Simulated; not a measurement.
**1 ML Ni on Au(111), fcc site, 1 substrate layers: parallel and opposed starts**

Aim: find out whether 1 ML Ni on Au(111), fcc site, 1 substrate layers carries moments, and which collinear order costs least.

Calculated with an electronic-structure code; PBE; plane-wave spin-polarised DFT, collinear, PAW, relaxation of atoms; PAW set soft_1.

In doubt: warnings of the run leave room for a lower electronic state (step 5), so energies may not be the lowest and differences between runs may mislead.

## (1) The starting structure

The cell holds 2 atoms: 1 Au and 1 Ni. Its edges and angles: a = 2.878 Å, b = 2.878 Å, c = 16.101 Å, α = 90.0°, β = 90.0°, γ = 120.0°. pseudomorphic film on the measured substrate lattice, hard-sphere layer spacings, unrelaxed, 14 A of vacuum. Vacuum lies along c.

## (2) Coarse relaxation

The atoms that the input leaves free are moved downhill until their forces fall under the threshold; the cell stays fixed.

Contents of input.yaml:

```yaml
crystal:
  lattice:
    - [2.877925, 0.0, 0.0]
    - [-1.438962, 2.492356, 0.0]
    - [0.0, 0.0, 16.101433]
  atoms:
    - { symbol: Au, position: [0.0, 0.0, 0.434744] }
    - { symbol: Ni, position: [0.666667, 0.333333, 0.565256], spin: 1.0 }
magnetization:
  spin_polarized: true
kpoints:
  mp_grid: { grid: [10, 10, 1] }
hamiltonian:
  xc: pbe
  pseudopotentials: { kind: paw, paw: { folder: soft_1 } }
scf:
  occupations: { method: fermi_dirac, width: 0.15 }
  lower_state_search: "off"
relax:
  adjacent_minimum: "off"
  f_tol: 0.05
  max_steps: 40
```

On the command line:

```console
$ dft run input.yaml --threads 4 --pin off --max-ram 8192MiB --backend cpu --events-out ev --progress --plain --runs-dir out
```

Numbers of over 12 decimals in the logs are rounded to 6 here.

What it wrote:

```text
Warning: the atoms were moved onto the symmetric positions of the space group found under crystal.symmetry.tolerance 1.0e-5 (fractional; no operation is sought that the atoms, as they stand in a round, miss by more than twice it, and no atom is moved by as much as it), and the run uses the moved positions. Before a round's move an operation carried an atom to 1.44e-6 Å from where it should land, the largest such dist [...]
band count auto-derived: 24 (N_el = 37.0; filled up to band 19; 23 by the electrons, moments and atoms)
Engine: dft, aarch64-unknown-linux-gnu
Pseudopotentials: kind: paw
Pseudopotential: Au, paw, valence charge 19, recommended cutoff 420 eV (normal), soft_1/Au.paw
Pseudopotential: Ni, paw, valence charge 18, recommended cutoff 420 eV (normal), soft_1/Ni.paw
Functional definition: PBE
  parameter kappa = 0.804
  parameter beta = 0.066725
  exchange = pbe_x(kappa = kappa, mu = beta*pi^2/3)
  correlation = pbe_c(beta = beta)
Crystal: 2 atoms, lattice volume = 115.493 Å³
Basis set: ecut = 420 eV, 2249 PW (Γ), exchange–correlation on 40×40×216 points (8 copies of the dense FFT grid, shifted against one another)
Bands: 24, of which v1, the nominal top of the filled ones, is band 19 counted from 1 (18 counted from 0)
Symmetry: 6 space group operations
Space group: P3m1 (ITA 156), of the structure as read, at distance tolerance 4.9e-5 Å
Magnetic group: BNS 156.49 (UNI 1279), of the structure as read, at distance tolerance 4.9e-5 Å
k-points: 14 of 100 (time reversal used)
Non-local potential: Au, projectors of the file, l = 0: 3, l = 1: 2, l = 2: 2, l = 3: 1
Non-local potential: Ni, projectors of the file, l = 0: 3, l = 1: 2, l = 2: 3, l = 3: 1
PAW form: soft (Blöchl's): semilocal exchange-correlation on the pseudo side does not see the compensation charge
PAW one-centre angular grid: Au, 590 points (default); XC on 64 Gauss nodes
PAW one-centre angular grid: Ni, 590 points (default); XC on 64 Gauss nodes
Initial density: superposition of atomic densities (neutral atoms: chi_scale 0, normalization atom)
Starting moments: Σ|m| = 1 μB on 1 of 2 sites
Initial wavefunctions: pseudopotential atomic-orbital guess
Functional: x = pbe(κ = 0.804, μ = 0.219515), c = pbe(β = 0.066725)
SCF iter   1: F=—  HF=-18993.320461 eV  |F-HF|=—  |Δ(HF+E_count)|=         —  Δρ=1.19e-1 (↑4.93e-2 ↓1.19e-1)  dr2=4.99e1  dr2_m=1.68e0  M=0.049 μB ∫|m|=0.103 μB  β_m=0.30  ethr=3.10e-3  ⟨swp⟩=6.6  Hψ=3165  notcnv=0
preconditioner: auto → LDOS  [metal: Δε(μ)=0.357 eV  Ē_g=8.505 eV  σ=0.150 eV  W_gap=0.47  n_scr=10 (ndim 8)  ℏωp=15.8 eV  f_vac=0.644  D(μ)=1.09/eV (n_scr^D=6)]
spin=Collinear: LDOS preconditioning applied to the charge; magnetization (m = ρ↑ − ρ↓) channel mixes plain (no charge-response kernel on spin).
SCF iter   2: F=—  HF=-18990.823572 eV  |F-HF|=—  |Δ(HF+E_count)|=    2.50e0  Δρ=8.02e-2 (↑5.39e-2 ↓8.02e-2)  dr2=1.35e1  dr2_m=1.98e-1  M=0.941 μB ∫|m|=1.007 μB  β_m=1.00  ethr=3.10e-3  ⟨swp⟩=3.4  Hψ=1817  notcnv=0  defer=2
SCF iter   3: F=—  HF=-18989.561245 eV  |F-HF|=—  |Δ(HF+E_count)|=    1.26e0  Δρ=3.33e-2 (↑6.52e-3 ↓3.33e-2)  dr2=2.45e0  dr2_m=2.96e-1  M=0.554 μB ∫|m|=0.634 μB  β_m=0.30  ethr=3.10e-3  ⟨swp⟩=2.4  Hψ=1574  notcnv=0
SCF iter   4: F=—  HF=-18989.423892 eV  |F-HF|=—  |Δ(HF+E_count)|=   1.37e-1  Δρ=7.69e-3 (↑7.69e-3 ↓4.38e-3)  dr2=8.47e-2  dr2_m=2.71e-2  M=0.668 μB ∫|m|=0.777 μB  β_m=1.00  ethr=3.10e-3  ⟨swp⟩=1.9  Hψ=989  notcnv=0  defer=2
SCF iter   5: F=—  HF=-18989.435125 eV  |F-HF|=—  |Δ(HF+E_count)|=   1.12e-2  Δρ=1.67e-3 (↑1.16e-3 ↓1.67e-3)  dr2=1.86e-2  dr2_m=2.18e-4  M=0.659 μB ∫|m|=0.786 μB  β_m=1.00  ethr=2.29e-4  ⟨swp⟩=2.1  Hψ=1106  notcnv=0  defer=2
SCF iter   6: F=—  HF=-18989.437005 eV  |F-HF|=—  |Δ(HF+E_count)|=   1.88e-3  Δρ=7.06e-4 (↑6.82e-4 ↓7.06e-4)  dr2=1.86e-3  dr2_m=1.05e-4  M=0.650 μB ∫|m|=0.780 μB  β_m=0.30  ethr=5.03e-5  ⟨swp⟩=1.5  Hψ=899  notcnv=0  defer=2
SCF iter   7: F=—  HF=-18989.438537 eV  |F-HF|=—  |Δ(HF+E_count)|=   1.53e-3  Δρ=2.21e-4 (↑1.89e-4 ↓2.21e-4)  dr2=1.06e-4  dr2_m=1.16e-5  M=0.653 μB ∫|m|=0.784 μB  β_m=0.30  ethr=5.02e-6  ⟨swp⟩=2.2  Hψ=1178  notcnv=0  defer=2
SCF iter   8: F=—  HF=-18989.438971 eV  |F-HF|=—  |Δ(HF+E_count)|=   4.34e-4  Δρ=1.81e-4 (↑1.49e-4 ↓1.81e-4)  dr2=6.10e-5  dr2_m=1.45e-5  M=0.653 μB ∫|m|=0.785 μB  β_m=0.30  ethr=2.86e-7  ⟨swp⟩=2.1  Hψ=1104  notcnv=0  defer=2
Mixer restart at iter 8: flushing history
spin-set hold released at iteration 8 (site moments contracting): the magnetisation degrees of freedom join the quasi-Newton model from the next iteration; the mixer history was flushed
SCF iter   9: F=—  HF=-18989.439187 eV  |F-HF|=—  |Δ(HF+E_count)|=   2.16e-4  Δρ=1.74e-4 (↑1.74e-4 ↓1.74e-4)  dr2=4.35e-5  dr2_m=1.97e-5  M=0.653 μB ∫|m|=0.787 μB  β_m=0.64  ethr=1.65e-7  ⟨swp⟩=4.0  Hψ=1946  notcnv=0
[...]
SCF iter  12: F=—  HF=-18989.439540 eV  |F-HF|=—  |Δ(HF+E_count)|=   2.51e-5  Δρ=2.27e-4 (↑7.44e-5 ↓2.27e-4)  dr2=5.78e-5  dr2_m=7.12e-6  M=0.660 μB ∫|m|=0.798 μB  β_m=0.66  ethr=1.82e-8  ⟨swp⟩=4.0  Hψ=2094  notcnv=0
SCF iter  13: F=-18989.439528 eV  HF=-18989.439537 eV  |F-HF|=9.82e-6  |Δ(HF+E_count)|=   2.54e-6  Δρ=7.94e-5 (↑3.58e-5 ↓7.94e-5)  dr2=1.09e-5  dr2_m=7.07e-7  M=0.660 μB ∫|m|=0.799 μB  ethr=1.82e-8  ⟨swp⟩=4.0  Hψ=2051  notcnv=0
SCF 1 converged in 13 iterations: F = -18989.439528 eV  dr2 = 1.09e-5
[...]
relax step   1: F+E_penalty+E_count = -18989.43952765 eV  Δ(F+E_penalty+E_count) = +0.000e0 eV  max|allowed force component| = 5.264e-2 eV/Å  Δτ_max = 0.0000 Å  (13 SCF iters, dr2 threshold 6.25e-5 eV, accepted)
[...]
Starting moments: Σ|m| = 1 μB on 1 of 2 sites; this step starts from the density that it was given
[...]
spin=Collinear: LDOS preconditioning applied to the charge; magnetization (m = ρ↑ − ρ↓) channel mixes plain (no charge-response kernel on spin).
[...]
SCF 2 converged in 7 iterations: F = -18989.439868 eV  dr2 = 2.20e-8
relax step   2: F+E_penalty+E_count = -18989.43986818 eV  Δ(F+E_penalty+E_count) = -3.405e-4 eV  max|allowed force component| = 7.651e-3 eV/Å  Δτ_max = 0.0054 Å  (7 SCF iters, accepted)
SCF converged after 7 iterations
Magnetization: 0.6555 μB (18.8277 up, 18.1723 down)
Absolute magnetization: 0.7956 μB (∫|ρ↑−ρ↓|, with the PAW one-centre terms)
Spin contamination: 0.0282 ħ² per cell (⟨S²⟩ above its minimum at these occupations)
Per-site moments (μB) at R_I (Å): [(-0.00617623, 1.101556), (0.710990, 1.101556)]
Free energy (F): -18989.439868 eV
Harris-Foulkes:  -18989.439868 eV  (|F-HF|=2.98e-10)
Internal energy: -18989.214222 eV  (E = F + TS)
E sigma→0 (E₀):  -18989.327045 eV
Entropy (-TS):   -0.225646 eV (-112.823 meV/atom)
Fermi energy:    1.030600 eV
--- Per-component energies (eV) ---
  E_band       = -1149.757793
  E_kinetic    = 912.588242
  E_local      = -31849.806051  (includes V_loc(G=0)·N_el)
  E_nonlocal   = -15.013441
  E_hartree    = 15604.339535
  E_xc         = -323.954010
  E_vxc        = -401.246870  (∫ρ·V_xc dr)
  E_paw        = -11393.691400  (= ΣΔE_a)
  E_vpaw       = -1004.963122  (= ΣTr[D̂ρ^β])
  E_aug_tail   = 0.002472  (compensation charges beyond the density's cutoff)
  E_ewald      = 8076.320430
  E_smearing   = -0.225646  (= −TS)
  E_closure    = -0.000000  (closes the sum)
  Σ components = -18989.439868   (vs F -18989.439868, Δ=0.00e0)
--- Forces (eV/Å), atoms counted from 1 ---
  atom   1  Au    -0.00000000    -0.00000000     0.00769520
  atom   2  Ni     0.00000000     0.00000000    -0.00760657
  max |Σ_I F_I| component: 8.86e-5 eV/Å
--- Relaxed structure (2 steps of the walk, 2 accepted, 0 SCFs on fresh bases) ---
  F+E_penalty+E_count = -18989.43986818 eV   max|allowed force component| = 7.651e-3 eV/Å
  atoms:
    - { symbol: Au, position: [-1.8573637818821584e-17, -1.8643523243225277e-17, 0.435082] }
    - { symbol: Ni, position: [0.666667, 0.333333, 0.564918] }
```

Run time: 3.9 s. Hardware: 4 threads of Arm Neoverse V2, shared host; peak memory 0.42 GiB; 15 s of CPU time.

The steps of the relaxation:

```csv
step,energy less that of the first step (eV),largest force component (eV/Å)
1,0.0000,0.0526
2,-0.0003,0.0077
```

Forces are held to the 6 operations that the run works with; a distortion that breaks them can't arise in this run.

The relaxed structure:

```
Au Ni
1.0
     2.87792    0.00000    0.00000
    -1.43896    2.49236    0.00000
     0.00000    0.00000   16.10143
Au Ni
1 1
Cartesian
  0.0000 0.0000 7.0054
  1.4390 0.8308 9.0960
```

## (3) Relaxing the structure

input.yaml, the sections that differ from step 2:

```yaml
crystal:
  lattice:
    - [2.87792491, -2.9e-07, 0.0]
    - [-1.4389622, 2.49235622, 0.0]
    - [0.0, 0.0, 16.101433]
  atoms:
    - { symbol: Au, position: [0.0, 0.0, 0.43508166] }
    - { symbol: Ni, position: [0.66666667, 0.33333333, 0.56491834], spin: 1.0 }
kpoints:
  mp_grid: { grid: [14, 14, 1] }
relax:
  adjacent_minimum: "off"
  f_tol: 0.01
  max_steps: 60
# magnetization, hamiltonian, scf: as in step 2
```

What it wrote:

```text
[...]
Crystal: 2 atoms, lattice volume = 115.493 Å³
Basis set: ecut = 420 eV, 2249 PW (Γ), exchange–correlation on 40×40×216 points (8 copies of the dense FFT grid, shifted against one another)
Bands: 24, of which v1, the nominal top of the filled ones, is band 19 counted from 1 (18 counted from 0)
[... 1 set-up line as in the run before ...]
[...]
k-points: 24 of 196 (time reversal used)
[...]
Starting moments: Σ|m| = 1 μB on 1 of 2 sites
[...]
SCF iter   1: F=—  HF=-18993.323745 eV  |F-HF|=—  |Δ(HF+E_count)|=         —  Δρ=1.19e-1 (↑4.91e-2 ↓1.19e-1)  dr2=4.96e1  dr2_m=1.68e0  M=0.056 μB ∫|m|=0.099 μB  β_m=0.30  ethr=3.10e-3  ⟨swp⟩=6.7  Hψ=5621  notcnv=0
[...]
SCF iter  16: F=—  HF=-18989.437364 eV  |F-HF|=—  |Δ(HF+E_count)|=   2.77e-5  Δρ=1.07e-4 (↑2.94e-5 ↓1.07e-4)  dr2=8.81e-6  dr2_m=4.02e-6  M=0.724 μB ∫|m|=0.830 μB  β_m=0.30  ethr=2.31e-9  ⟨swp⟩=2.0  Hψ=2033  notcnv=0  defer=4
[...]
spin-set hold released at iteration 16 (site moments' squared step at or under half its running peak, from the soft ceiling on): the magnetisation degrees of freedom join the quasi-Newton model from the next iteration; the mixer history was flushed
SCF iter  17: F=—  HF=-18989.437393 eV  |F-HF|=—  |Δ(HF+E_count)|=   2.83e-5  Δρ=1.30e-4 (↑5.65e-5 ↓1.30e-4)  dr2=8.85e-6  dr2_m=8.47e-6  M=0.724 μB ∫|m|=0.831 μB  β_m=0.39  ethr=2.31e-9  ⟨swp⟩=2.0  Hψ=2003  notcnv=0  defer=4
[...]
SCF iter  21: F=-18989.437447 eV  HF=-18989.437447 eV  |F-HF|=2.11e-7  |Δ(HF+E_count)|=   7.30e-7  Δρ=1.38e-5 (↑5.35e-6 ↓1.38e-5)  dr2=5.16e-8  dr2_m=8.21e-8  M=0.728 μB ∫|m|=0.837 μB  ethr=1.61e-9  ⟨swp⟩=2.0  Hψ=3665  notcnv=0
SCF 1 converged in 21 iterations: F = -18989.437447 eV  dr2 = 5.16e-8
[...]
relax step   1: F+E_penalty+E_count = -18989.43744746 eV  Δ(F+E_penalty+E_count) = +0.000e0 eV  max|allowed force component| = 1.805e-2 eV/Å  Δτ_max = 0.0000 Å  (21 SCF iters, dr2 threshold 2.50e-6 eV, accepted)
[...]
SCF 2 converged in 5 iterations: F = -18989.437484 eV  dr2 = 5.27e-8
relax step   2: F+E_penalty+E_count = -18989.43748439 eV  Δ(F+E_penalty+E_count) = -3.694e-5 eV  max|allowed force component| = 2.569e-3 eV/Å  Δτ_max = 0.0018 Å  (5 SCF iters, accepted)
SCF converged after 5 iterations
Magnetization: 0.7267 μB (18.8634 up, 18.1366 down)
Absolute magnetization: 0.8367 μB (∫|ρ↑−ρ↓|, with the PAW one-centre terms)
[...]
Per-site moments (μB) at R_I (Å): [(0.00471425, 1.100400), (0.760943, 1.100400)]
Free energy (F): -18989.437484 eV
[...]
Internal energy: -18989.208016 eV  (E = F + TS)
E sigma→0 (E₀):  -18989.322750 eV
Entropy (-TS):   -0.229469 eV (-114.734 meV/atom)
Fermi energy:    1.007953 eV
[...]
--- Forces (eV/Å), atoms counted from 1 ---
  atom   1  Au    -0.00000000    -0.00000000     0.00248836
  atom   2  Ni     0.00000000     0.00000000    -0.00264911
  max |Σ_I F_I| component: 1.61e-4 eV/Å
--- Relaxed structure (2 steps of the walk, 2 accepted, 0 SCFs on fresh bases) ---
  F+E_penalty+E_count = -18989.43748439 eV   max|allowed force component| = 2.569e-3 eV/Å
  atoms:
    - { symbol: Au, position: [1.849398759589193e-17, -1.8517007637143308e-17, 0.435193] }
    - { symbol: Ni, position: [0.666667, 0.333333, 0.564807] }
```

Elapsed: 7.7 s, on 4 threads; peak memory 0.48 GiB.

No atom moved by 0.005 Å in the relaxation.

## (4) Order 1, typed as ferro +

The first start has every moment pointing the same way.

input.yaml, the sections that differ from step 3:

```yaml
crystal:
  lattice:
    - [2.87792491, -2.9e-07, 0.0]
    - [-1.4389622, 2.49235622, 0.0]
    - [0.0, 0.0, 16.101433]
  atoms:
    - { symbol: Au, position: [0.0, 0.0, 0.43519284] }
    - { symbol: Ni, position: [0.66666667, 0.33333333, 0.56480716], spin: 1.0 }
scf:
  occupations: { method: fermi_dirac, width: 0.15 }
checkpoint:
  write: ground.run
  compress: false
  write_wavefunctions: false
  write_every: 100000
# magnetization, kpoints, hamiltonian: as in step 3
# relax: removed
```

What it wrote:

```text
[...]
Crystal: 2 atoms, lattice volume = 115.493 Å³
Basis set: ecut = 420 eV, 2249 PW (Γ)
Bands: 24, of which v1, the nominal top of the filled ones, is band 19 counted from 1 (18 counted from 0)
[... 1 set-up line as in the run before ...]
[...]
k-points: 24 of 196 (time reversal used)
[...]
Starting moments: Σ|m| = 1 μB on 1 of 2 sites
[...]
SCF iter   1: F=—  HF=-18988.500941 eV  |F-HF|=—  |Δ(HF+E_count)|=         —  Δρ=4.54e-2 (↑2.52e-2 ↓4.54e-2)  dr2=1.15e1  dr2_m=1.85e-1  M=0.658 μB ∫|m|=0.697 μB  β_m=0.30  ethr=3.10e-3  ⟨swp⟩=6.7  Hψ=5632  notcnv=0
[...]
SCF iter  14: F=-18989.437468 eV  HF=-18989.437468 eV  |F-HF|=4.34e-9  |Δ(HF+E_count)|=   7.23e-9  Δρ=1.78e-6 (↑8.87e-7 ↓1.78e-6)  dr2=8.06e-9  dr2_m=4.08e-10  M=0.727 μB ∫|m|=0.835 μB  ethr=1.86e-10  ⟨swp⟩=1.0  Hψ=3074  notcnv=0
SCF 1 converged in 14 iterations: F = -18989.437468 eV  dr2 = 8.06e-9
[...]
SCF converged after 14 iterations
Magnetization: 0.7267 μB (18.8634 up, 18.1366 down)
Absolute magnetization: 0.8367 μB (∫|ρ↑−ρ↓|, with the PAW one-centre terms)
[...]
Per-site moments (μB) at R_I (Å): [(0.00471452, 1.100400), (0.760927, 1.100400)]
Free energy (F): -18989.437468 eV
[...]
Internal energy: -18989.208004 eV  (E = F + TS)
E sigma→0 (E₀):  -18989.322736 eV
Entropy (-TS):   -0.229464 eV (-114.732 meV/atom)
Fermi energy:    1.007907 eV
[...]
```

Wall time 4 s (4 threads); peak memory 0.46 GiB.

Site moment by atom:

```csv
atom,site moment (μB)
Au1,0.005
Ni2,0.761
```

The run ends ferromagnetic, with moments up to 0.761 μB.

## (5) Run 2 (antiferro q=(0,1/2,0) +−)

Wavevectors q are in fractions of the reciprocal vectors of the first cell as typed.

Opposed moments come next; the k mesh has the same density, so that energies compare.

The cell is doubled to 4 atoms to hold this order.

input.yaml, the sections that differ from step 4:

```yaml
crystal:
  lattice:
    - [2.87792491, -2.9e-07, 0.0]
    - [-2.8779244, 4.98471244, 0.0]
    - [0.0, 0.0, 16.101433]
  atoms:
    - { symbol: Au, position: [0.0, 0.0, 0.43519284] }
    - { symbol: Au, position: [0.0, 0.5, 0.43519284] }
    - { symbol: Ni, position: [0.66666667, 0.166666665, 0.56480716], spin: 1.0 }
    - { symbol: Ni, position: [0.66666667, 0.666666665, 0.56480716], spin: -1.0 }
kpoints:
  mp_grid: { grid: [14, 7, 1] }
# magnetization, hamiltonian, scf, checkpoint: as in step 4
```

What it wrote:

```text
[...]
Crystal: 4 atoms, lattice volume = 230.985 Å³
Basis set: ecut = 420 eV, 4525 PW (Γ)
Bands: 47, of which v1, the nominal top of the filled ones, is band 37 counted from 1 (36 counted from 0)
Symmetry: 2 space group operations
[...]
k-points: 32 of 98 (time reversal used)
[...]
Starting moments: Σ|m| = 2 μB on 2 of 4 sites
Starting magnetic order: antiferromagnet; a translation exchanges its spin sublattices: spin-degenerate at every k-point
[...]
SCF iter   1: F=—  HF=-37976.851914 eV  |F-HF|=—  |Δ(HF+E_count)|=         —  Δρ=3.98e-2 (↑3.98e-2 ↓3.98e-2)  dr2=2.31e1  dr2_m=7.93e-1  M=0.000 μB ∫|m|=1.131 μB  β_m=0.30  ethr=3.10e-3  ⟨swp⟩=8.4  Hψ=6795  notcnv=0  defer=19
[...]
SCF iter  14: F=-37978.821953 eV  HF=-37978.821953 eV  |F-HF|=8.73e-11  |Δ(HF+E_count)|=   4.35e-9  Δρ=1.68e-7 (↑1.68e-7 ↓1.68e-7)  dr2=1.50e-10  dr2_m=2.62e-11  M=0.000 μB ∫|m|=1.120 μB  ethr=1.17e-12  ⟨swp⟩=1.0  Hψ=5267  notcnv=0
SCF 1 converged in 14 iterations: F = -37978.821953 eV  dr2 = 1.50e-10
[...]
the translation (0, 0.5, 0) carries every atom to within crystal.symmetry.tolerance of an atom of its element with the starting moment reversed, but both spin channels are solved: the run starts from a saved state that isn't shown to keep it, or this solve from the single point that its walk made first
[...]
SCF iter   4: F=—  HF=-37978.875016 eV  |F-HF|=—  |Δ(HF+E_count)|=   3.63e-3  Δρ=3.05e-4 (↑2.69e-4 ↓3.05e-4)  dr2=6.64e-4  dr2_m=3.09e-6  M=1.449 μB ∫|m|=1.663 μB  ethr=1.35e-6  ⟨swp⟩=1.0  Hψ=7688  notcnv=0
this SCF's setup event announced max_iter 4: a cap that the engine derives, which gives way to 186 iterations because this look along open shells stands lower than the state that it set out from. From here on the SCF can send more iterations than it announced.
SCF iter   5: F=—  HF=-37978.874936 eV  |F-HF|=—  |Δ(HF+E_count)|=   7.96e-5  Δρ=1.99e-5 (↑1.06e-5 ↓1.99e-5)  dr2=2.16e-6  dr2_m=2.46e-7  M=1.453 μB ∫|m|=1.670 μB  ethr=1.07e-6  ⟨swp⟩=1.0  Hψ=6352  notcnv=0
[...]
SCF iter   7: F=-37978.874936 eV  HF=-37978.874936 eV  |F-HF|=1.14e-8  |Δ(HF+E_count)|=  2.04e-10  Δρ=2.07e-6 (↑9.14e-7 ↓2.07e-6)  dr2=1.32e-8  dr2_m=2.39e-9  M=1.453 μB ∫|m|=1.670 μB  ethr=1.80e-11  ⟨swp⟩=1.0  Hψ=11523  notcnv=0
SCF 2 converged in 7 iterations: F = -37978.874936 eV  dr2 = 1.32e-8
WARN: an SCF from ferromagnetic starting moments (0.00, 0.00, -1.00, -1.00 Bohr magnetons, atom by atom) was not made, by what the run has read of turns of its moments that order reads lower: the deck asks for what bars it, or types moments that do (magnetization.spin_polarized, in the input reference, names some of the keys), or the run goes by scf.lower_state_search: light, the default, which as a rule tries one only behind a close that has lost an order of both signs, or on which an open d or half-filled 4f shell of a PAW file has lost a moment that was set nearer to Hund's than to what is left; [rest of the remark cut]
SCF converged after 14 iterations
Magnetization: 0.0000 μB (37.0000 up, 37.0000 down)
Absolute magnetization: 1.1207 μB (∫|ρ↑−ρ↓|, with the PAW one-centre terms)
[...]
Per-site moments (μB) at R_I (Å): [(0.00966074, 1.100400), (-0.00966074, 1.100400), (0.514494, 1.100400), (-0.514494, 1.100400)]
Free energy (F): -37978.821953 eV
[...]
Internal energy: -37978.306040 eV  (E = F + TS)
E sigma→0 (E₀):  -37978.563997 eV
Entropy (-TS):   -0.515913 eV (-128.978 meV/atom)
Fermi energy:    0.979258 eV
[...]
```

Wall time 63 s (4 threads); peak memory 1.6 GiB.

Site moment by atom:

```csv
atom,site moment (μB)
Au1,0.010
Au2,-0.010
Ni3,0.514
Ni4,-0.514
```

The run ends antiferromagnetic, with moments up to 0.514 μB, 13.2 meV an atom above the first run in free energy.

## (6) Energies of the orders

Lowest of the starts tried; no proof of the ground state. Ranking, by row:

```csv
typed order,final state,order kept,energy over the lowest (meV an atom),energy (meV a magnetic atom),largest moment (μB),net moment (μB a cell),atoms
ferro +,ferromagnetic,yes,0,0,0.761,0.727,2
"antiferro q=(0,1/2,0) +-",antiferromagnetic,yes,13.25,26.49,0.514,0,4
```

## (7) Results

| Item | Value |
| --- | --- |
| lowest state found | ferromagnetic (typed ferro +) |
| largest site moment in that state | 0.761 μB |
| net moment a cell in that state | 0.73 μB |
| next state | antiferromagnetic, 26.5 meV a magnetic atom higher |

Of the runs that finished, the ferromagnetic state from the start «ferro +» lies lowest, with moments up to 0.761 μB, 26 meV a magnetic atom below the next, an antiferromagnetic state. These are free energies at a smearing of 0.15 eV; extrapolated to zero width the step to the next state is 40.7 meV a magnetic atom.

What this leaves open: Only free energies at a smearing of 0.15 eV are compared; with states at the Fermi level the differences shift at zero width. Only 2 distinct collinear end states were compared; further patterns, canted and longer-period orders are not in the ranking.

[Logs and program files are shortened in this print: banners, set-up blocks, solver, clock and traceback lines can be left out without a mark of their own.]

[Logs are printed without paths, hosts, clocks, repeated set-up lines and the standing remarks that a program may print on its own settings, such as how far it seeks lower states.]

[Hosts, paths, dates, database ids (printed as entryN), source tags and the programs' standing remarks are cut or masked in the printed files.]

[Where a cell is said to come from a database of computed structures, the database is the Materials Project.]
